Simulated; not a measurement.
# Which metal contacts F-CC-F chair? The Schottky-Mott estimate

If a metal and one layer of F-CC-F chair lined up by their vacuum levels alone, the barrier for electrons would be the work function less the affinity, and that for holes the ionisation energy less the work function. What does that give for common contact metals?

Set-up. Plane waves with PAW datasets (the program's set soft_2), PBE. Layers: cell and atoms relaxed with a dispersion term, band edges read against the vacuum level. Here the gap is 3.20 eV, the ionisation energy 7.69 eV and the affinity 4.49 eV. Metals: relaxed slabs of 7 layers at the tabulated experimental lattice constant, Fermi-Dirac smearing of 0.1 eV, Ni with spin. Labels allow 0.1 eV either way.

Results:

```tsv
metal	work function (eV)	barrier for electrons (eV)	barrier for holes (eV)	by the rule
Sc(0001)	3.59	−0.90	4.10	no barrier for electrons
Al(111)	4.03	−0.46	3.66	no barrier for electrons
Hf(0001)	4.33	−0.16	3.36	no barrier for electrons
Ti(0001)	4.37	−0.12	3.32	no barrier for electrons
Ag(111)	4.49	0.00	3.20	at the conduction edge
Mo(110)	4.56	0.07	3.13	at the conduction edge
Cu(111)	4.82	0.33	2.87	favours electrons
W(110)	4.84	0.35	2.85	favours electrons
Ru(0001)	5.01	0.52	2.68	favours electrons
Ni(111)	5.06	0.57	2.63	favours electrons
Pd(111)	5.24	0.75	2.45	favours electrons
Au(111)	5.27	0.78	2.42	favours electrons
Pt(111)	5.71	1.22	1.98	favours electrons
```

**Reading.** By the rule the Fermi level lies over the conduction edge for 5, inside the gap for 8 and under the valence edge for 0 of the 13 metals. The middle of the gap lies 6.09 eV under the vacuum level: metals with a smaller work function favour electrons, those with a larger one holes. Worked for Cu(111): 4.82 − 4.49 = 0.33 eV and 7.69 − 4.82 = 2.87 eV, which add up to the gap, 3.20 eV.

What the numbers leave out: This is the limit without any interaction. A real contact lowers the metal's work function by compressing its electron tail, moves charge and can pin the Fermi level, so barriers at bonded contacts depend far less on the metal; van der Waals contacts come nearer to the rule. The layer is built from a prototype, and its stability was not tested. PBE gaps usually lie under quasiparticle gaps, which makes the two barriers together too small, and a missing barrier can be an artefact of that. Spin-orbit coupling is left out. The table is a selection: not every member that was run is listed.

Wall times in the study that this comes from, which may hold more runs than are used here, on shared hosts:

| run | level | formula | atoms | k-mesh | cutoff | hardware | runs | wall time |
| --- | --- | --- | --- | --- | --- | --- | --- | --- |
| cell relaxation | PBE-D3(BJ) | CF | 4 | 18×18×1 | 420 eV | 2 threads of Arm Neoverse N1 | 1 | 58 s |
| SCF, bands and DOS | PBE-D3(BJ) | CF | 4 | 24×24×1 | 420 eV | 2 threads of Arm Neoverse N1 | 1 | 19 s |
| SCF and bands | PBE-D3(BJ) | CF | 4 | 24×24×1 | 420 eV | 2 threads of Arm Neoverse N1 | 2 | 21 s each |
| SCF | PBE | Sc | 7 | 14×14×1 | 420 eV to 1350 eV | 2 threads of Intel Xeon 6975P-C (Granite Rapids) | 3 | 40 s to 3.2 min each |
| SCF | LDA | Sc | 7 | 14×14×1 | 420 eV to 1061.2 eV | 2 threads of Intel Xeon 6975P-C (Granite Rapids) | 2 | 42 s to 3.1 min each |
| SCF | PBEsol | Sc | 7 | 14×14×1 | 420 eV | 2 threads of Intel Xeon 6975P-C (Granite Rapids) | 1 | 42 s |
| SCF | RPBE | Sc | 7 | 14×14×1 | 420 eV | 2 threads of Intel Xeon 6975P-C (Granite Rapids) | 1 | 43 s |
| SCF | r2SCAN | Sc | 7 | 14×14×1 | 500 eV | 2 threads of Intel Xeon 6975P-C (Granite Rapids) | 1 | 67 s |
| relaxation of atoms | PBE | Sc | 7 | 14×14×1 | 420 eV | 2 threads of Intel Xeon 6975P-C (Granite Rapids) | 1 | 50 s |
| SCF | PBE | Al | 7 | 16×16×1 | 420 eV to 570 eV | 2 threads of Arm Neoverse V2 | 3 | 8.6 to 12 s each |
| SCF | LDA | Al | 7 | 16×16×1 | 420 eV to 598.7 eV | 2 threads of Arm Neoverse V2 | 2 | 8.1 to 12 s each |
| SCF | PBEsol | Al | 7 | 16×16×1 | 420 eV | 2 threads of Arm Neoverse V2 | 1 | 7.6 s |
| SCF | RPBE | Al | 7 | 16×16×1 | 420 eV | 2 threads of Arm Neoverse V2 | 1 | 7.6 s |
| SCF | r2SCAN | Al | 7 | 16×16×1 | 500 eV | 2 threads of Arm Neoverse V2 | 1 | 16 s |
| relaxation of atoms | PBE | Al | 7 | 16×16×1 | 420 eV | 2 threads of Arm Neoverse V2 | 1 | 13 s |
| SCF | PBE | Hf | 7 | 15×15×1 | 420 eV to 1230 eV | 4 threads of Intel Xeon 6975P-C (Granite Rapids) | 3 | 51 s to 2.9 min each |
| SCF | LDA | Hf | 7 | 15×15×1 | 420 eV to 789.1 eV | 4 threads of Intel Xeon 6975P-C (Granite Rapids) | 2 | 45 to 48 s each |
| SCF | PBEsol | Hf | 7 | 15×15×1 | 420 eV | 4 threads of Intel Xeon 6975P-C (Granite Rapids) | 1 | 49 s |
| SCF | RPBE | Hf | 7 | 15×15×1 | 420 eV | 4 threads of Intel Xeon 6975P-C (Granite Rapids) | 1 | 49 s |
| SCF | r2SCAN | Hf | 7 | 15×15×1 | 500 eV | 4 threads of Intel Xeon 6975P-C (Granite Rapids) | 1 | 85 s |
| relaxation of atoms | PBE | Hf | 7 | 15×15×1 | 420 eV | 4 threads of Intel Xeon 6975P-C (Granite Rapids) | 1 | 2.8 min |
| SCF | PBE, spin-orbit | Hf | 7 | 15×15×1 | 420 eV | 4 threads of Intel Xeon 6975P-C (Granite Rapids) | 1 | 5.3 min |
| SCF | PBE | Ti | 7 | 16×16×1 | 420 eV to 1230 eV | 2 threads of Arm Neoverse N1 | 3 | 63 s to 7.6 min each |
| SCF | LDA | Ti | 7 | 16×16×1 | 420 eV to 1142.9 eV | 2 threads of Arm Neoverse N1 | 2 | 63 s to 6.5 min each |
| SCF | PBEsol | Ti | 7 | 16×16×1 | 420 eV | 2 threads of Arm Neoverse N1 | 1 | 62 s |
| SCF | RPBE | Ti | 7 | 16×16×1 | 420 eV | 2 threads of Arm Neoverse N1 | 1 | 60 s |
| SCF | r2SCAN | Ti | 7 | 16×16×1 | 500 eV | 2 threads of Arm Neoverse N1 | 1 | 2.1 min |
| relaxation of atoms | PBE | Ti | 7 | 16×16×1 | 420 eV | 2 threads of Arm Neoverse N1 | 1 | 3.1 min |
| SCF | PBE | various | 7 | 16×16×1 to 18×18×1 | 420 eV to 1800 eV | 4 threads of Arm Neoverse N1 | 24 | 37 s to 23 min each |
| SCF | LDA | various | 7 | 16×16×1 to 18×18×1 | 420 eV to 1251.7 eV | 4 threads of Arm Neoverse N1 | 16 | 36 s to 5.9 min each |
| SCF | PBEsol | various | 7 | 16×16×1 to 18×18×1 | 420 eV | 4 threads of Arm Neoverse N1 | 8 | 37 s to 1.7 min each |
| SCF | RPBE | various | 7 | 16×16×1 to 18×18×1 | 420 eV | 4 threads of Arm Neoverse N1 | 8 | 36 s to 1.7 min each |
| SCF | r2SCAN | various | 7 | 16×16×1 to 18×18×1 | 500 eV | 4 threads of Arm Neoverse N1 | 8 | 73 s to 3.1 min each |
| relaxation of atoms | PBE | various | 7 | 16×16×1 to 18×18×1 | 420 eV | 4 threads of Arm Neoverse N1 | 8 | 82 s to 4.4 min each |
| SCF | PBE, spin-orbit | various | 7 | 16×16×1 to 17×17×1 | 420 eV | 4 threads of Arm Neoverse N1 | 7 | 4.8 to 13 min each |
| SCF | PBE, spin-polarised | Ni | 7 | 19×19×1 | 420 eV to 1400 eV | 4 threads of Arm Neoverse N1 | 2 | 2.9 to 15 min each |
| SCF | LDA, spin-polarised | Ni | 7 | 19×19×1 | 420 eV to 1333.4 eV | 4 threads of Arm Neoverse N1 | 2 | 3.7 to 14 min each |
| SCF | PBEsol, spin-polarised | Ni | 7 | 19×19×1 | 420 eV | 4 threads of Arm Neoverse N1 | 1 | 2.9 min |
| SCF | RPBE, spin-polarised | Ni | 7 | 19×19×1 | 420 eV | 4 threads of Arm Neoverse N1 | 1 | 2.8 min |
| SCF | r2SCAN, spin-polarised | Ni | 7 | 19×19×1 | 500 eV | 4 threads of Arm Neoverse N1 | 1 | 34 min |
| relaxation of atoms | PBE, spin-polarised | Ni | 7 | 19×19×1 | 420 eV | 4 threads of Arm Neoverse N1 | 1 | 4.9 min |

[Logs are printed without paths, hosts, clocks, repeated set-up lines and the standing remarks that a program may print on its own settings, such as how far it seeks lower states.]
